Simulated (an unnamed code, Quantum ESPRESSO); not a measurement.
# Electronic permittivity along the stacking axis and equivalent oxide thickness of layered 1T-GeF₂

A designer who wants a few sheets of a layered insulator under a gate needs their capacitance. A single sheet has no unique thickness and so no permittivity of its own, but it does have a polarisability along its normal. The problem is to obtain from this, and from the spacing of the sheets in the crystal, the electronic permittivity $\varepsilon_{zz}$ along the stacking axis, and then the equivalent oxide thickness (EOT) of a two-sheet film. The substance is GeF₂ in a hypothetical layered form, space group P-3m1, which is not the compound's usual structure and serves here to test the rule.

| quantity | symbol | value | unit | origin |
| --- | --- | --- | --- | --- |
| dipole of a cell per unit field along the normal, free 1T-GeF₂ monolayer, atoms held, small fields | $\alpha_a$ | 0.1576 | e Å²/V | computed [1] |
| area of its cell | $A_a$ | 11.15 | Å² | computed [1] |
| volume of the crystal's cell | $V$ | 52.12 | Å³ | computed [2] |
| its in-plane lattice constant | $a$ | 3.538 | Å | computed [2] |
| sheets in that cell | $n$ | 1 | – | from the cell |
| sheets in the film | $N$ | 2 | – | chosen condition |
| relative permittivity of SiO₂ in the definition of the equivalent oxide thickness | $\varepsilon_{ox}$ | 3.9 | – | convention |
| computed permittivity along the axis | $\varepsilon_{zz}^{ref}$ | 2.186 | – | computed [2] |

[1] Computed: Quantum ESPRESSO 7.5, plane-wave DFT, LDA, GBRV ultrasoft pseudopotentials.

[2] Computed: unnamed code, DFT PBEsol, scalar-relativistic, plane waves, PAW.

Constants: $\varepsilon_0$ = 8.8542×10⁻¹² F/m; $e$ = 1.6022×10⁻¹⁹ C.

## A student's solution (contains a mistake)

The polarisability is given in e Å²/V, so I convert the vacuum permittivity to match, with 1 m = $10^{10}$ Å:

$$\tilde\varepsilon_0=\frac{8.8542\times10^{-12}}{1.6022\times10^{-19}}\times10^{-10}=0.005526\ \mathrm{e/(V\,Å)}$$

The polarisability per area defines a length:

$$\ell=\frac{\alpha_a}{\tilde\varepsilon_0A_a}=\frac{0.1576}{0.005526\times11.15}=2.558\ \mathrm{Å}$$

The spacing is the volume of the crystal's cell divided by its hexagonal base, with one sheet per cell:

$$d=\frac{V}{n\,a^2\sqrt3/2}=\frac{52.12}{3.538^2\times\sqrt3/2}=4.808\ \mathrm{Å}$$

$$\frac{\ell}{d}=\frac{2.558}{4.808}=0.5320$$

In a field $E$ each cell has the dipole $\alpha_aE$, so the polarisation is $P=\alpha_aE/(A_ad)$ and

$$\varepsilon_{zz}=1+\frac{P}{\varepsilon_0E}=1+\frac{\ell}{d}=1+0.5320=1.53$$

## Tutor's comments: which field polarises a sheet

The lengths $\ell$ and $d$ are right. The mistake is in the last line, where the mean field $E$ in the crystal is taken as the field that polarises each sheet. The polarisability was defined by the field in the vacuum outside a free sheet, and across a stack that field is set by the displacement $D$, not by $E$.

A limiting case would have shown it. In a metal plate of thickness $t$ the inner field vanishes, so $P=D=\varepsilon_0F_0$. The dipole per area is $\varepsilon_0F_0t$, and hence $\ell=t$. Plates that nearly fill the stack have $\ell\to d$, and the permittivity must grow without bound. The student's formula gives two there, and can never exceed two for any sheets that fit into their spacing.

The formula does hold for a field along the sheets, where $E$ is common to sheet and gap, provided that the in-plane polarisability is used.

## The voltage across one sheet and its gap

There is no free charge in the film, so $\nabla\cdot\mathbf D=0$. Averaged over the plane of the sheets, this becomes $\mathrm dD/\mathrm dz=0$: $D$ is the same in sheet and gap. In the gap, where $P=0$, the field is $F_0=D/\varepsilon_0$.

The first approximation is that each sheet in the stack responds as a free one does. A uniformly polarised sheet makes no field outside itself, and the part of its field that varies along the plane dies away exponentially with distance. The neighbours therefore add nothing to $F_0$, as long as their electron clouds do not overlap. The second approximation is a linear response with the atoms held. Then, over one period,

$$\int_0^d P(z)\,\mathrm dz=\frac{\alpha_aF_0}{A_a}$$

The local field is $E(z)=[D-P(z)]/\varepsilon_0$, and the voltage over one period is

$$\int_0^d E(z)\,\mathrm dz=F_0d-\frac{\alpha_aF_0}{\varepsilon_0A_a}=F_0(d-\ell)$$

Each sheet thus removes as much voltage as a metal plate of thickness $\ell$ would. Division by $d$ gives the mean field $E=F_0(1-\ell/d)$, and

$$\varepsilon_{zz}=\frac{D}{\varepsilon_0E}=\frac{1}{1-\ell/d}$$

For widely spaced sheets this tends to $1+\ell/d$, so the student's slip would do little harm in a dilute stack. Here more than half of the spacing is screened:

$$\varepsilon_{zz}=\frac{1}{1-0.5320}=2.14$$

The effect of an error in $\ell$ follows from the logarithmic derivative:

$$\frac{\partial\ln\varepsilon_{zz}}{\partial\ln\ell}=\frac{\ell/d}{1-\ell/d}=\varepsilon_{zz}-1=2.14-1=1.1$$

A relative error in $\ell$ passes to the permittivity almost unchanged.

## From the stack to the gate

For $N$ sheets the voltages add up to $NF_0(d-\ell)$. An oxide layer of thickness $t_{ox}$ under the same $D$ carries the voltage $F_0t_{ox}/\varepsilon_{ox}$. Setting the two equal gives

$$\mathrm{EOT}=\varepsilon_{ox}N(d-\ell)=3.9\times2\times\frac{4.808-2.558}{10}=1.76\ \mathrm{nm}$$

where the division by 10 turns Å into nm.

To compare sheet and crystal as lengths, the rule can be inverted with the permittivity computed for the bulk:

$$\ell_{bulk}=d\left(1-\frac{1}{\varepsilon_{zz}^{ref}}\right)=4.808\times\left(1-\frac{1}{2.186}\right)=2.609\ \mathrm{Å}$$

| step | symbol | value | unit |
| --- | --- | --- | --- |
| vacuum permittivity in e/(V Å) | $\tilde\varepsilon_0$ | 0.005526 | e/(V Å) |
| screening length of the sheet | $\ell$ | 2.558 | Å |
| spacing of the sheets in the crystal | $d$ | 4.808 | Å |
| share of the spacing that is screened | $\ell/d$ | 0.5320 | – |
| permittivity along the axis | $\varepsilon_{zz}$ | 2.14 | – |
| factor by which a relative error in ℓ grows in ε_zz | $\partial\ln\varepsilon/\partial\ln\ell$ | 1.1 | – |
| equivalent oxide thickness of the film, electronic part only | $EOT$ | 1.76 | nm |
| screening length that the crystal's value implies | $\ell_{bulk}$ | 2.609 | Å |

| quantity | this estimate | held against | unit | estimate less reference |
| --- | --- | --- | --- | --- |
| permittivity along the stacking axis; reference: response of the bulk crystal with local fields | 2.14 | 2.19 (a) | – | −0.050 (−2.3 %) |
| screening length; reference: implied by the crystal | 2.558 | 2.609 (a) | Å | −0.051 (−2.0 %) |

(a) Full calculation, as in [2].

The reference is a calculation, not a measurement: the electronic response of the bulk crystal with local fields, in PBEsol. The estimate lies about 2 % below it. The second line of the comparison is the same test expressed as a length, not a further one.

## What the small miss says of layered GeF₂

It is tempting to assign the miss to the overlap of the sheets' outer orbitals. Overlap lets charge shift across the gap and raises the crystal's permittivity above the estimate, so the sign is right (argued). The data hold another cause that is large enough by itself. The free sheet was computed in LDA at a geometry relaxed in PBE, with a cell area of 11.15 Å², whereas the crystal's base is 52.12/4.808 = 10.84 Å². At fixed dipole per cell $\ell$ varies as $1/A_a$, so the smaller area would raise it by about 3 %, more than the whole miss. The polarisability would itself change with the geometry and with the functional, by amounts that these data do not separate. The miss is therefore no measure of the overlap.

What the result does support is that, for electrons driven along the axis, this form of GeF₂ behaves as a stack of nearly separate dielectric sheets. That is reasonable for a fluoride, whose outer layers hold their electrons tightly.

The EOT is less secure than this agreement suggests:

- **Ionic response.** The value 3.9 for SiO₂ includes the motion of its ions, while the GeF₂ value does not. At the low frequencies of a gate the polar Ge–F lattice adds to the permittivity, so the film's EOT would be below 1.76 nm. The bulk phonon calculation puts this addition along the axis at roughly half the electronic permittivity. It also finds the ideal crystal unstable against an in-plane shift of Ge against F, so all values here belong to the undistorted structure.
- **Spacing.** Sheet estimate and bulk reference share the same $d$, so their agreement does not test it. At fixed $\ell$ the relative error of the EOT is $d/(d-\ell)=\varepsilon_{zz}$ times that of $d$, about twice. PBEsol lacks long-range dispersion, and an error of a few per cent in $d$ would be ordinary.
- **Contacts.** The film is counted with half an empty gap at each face. An electrode that sits closer by some distance lowers the EOT by 3.9 times that distance.

For this model crystal, then, the electronic permittivity along the axis is 2.14, and two sheets are equivalent to 1.76 nm of oxide as far as the electrons alone are concerned.

Measured cost of this study's runs, whether or not they are used above (GeF2, 3 atoms), on shared hosts:

| program | run | level | k-mesh | cutoff | hardware | runs | wall time |
| --- | --- | --- | --- | --- | --- | --- | --- |
| unnamed code | cell relaxation | PBE | 12×12×1 | 420 eV | 2 threads of Arm Neoverse V2 | 1 | 79 s |
| unnamed code | cell relaxation | PBEsol | 9×9×6 | 420 eV | 4 threads of AMD EPYC 7R13 (Zen 3) | 1 | 30 s |
| unnamed code | DFPT phonons and Raman tensors | PBEsol | 9×9×6 | 420 eV | 4 threads of AMD EPYC 7R13 (Zen 3) | 1 | 4 min |
| unnamed code | SCF, bands and DOS | r2SCAN-D4 | 24×24×1 | 500 eV | 4 threads of Arm Neoverse V1 | 1 | 25 s |
| unnamed code | SCF, bands and DOS | PBE-D3(BJ) | 24×24×1 | 420 eV | 2 threads of Arm Neoverse V2 | 1 | 14 s |
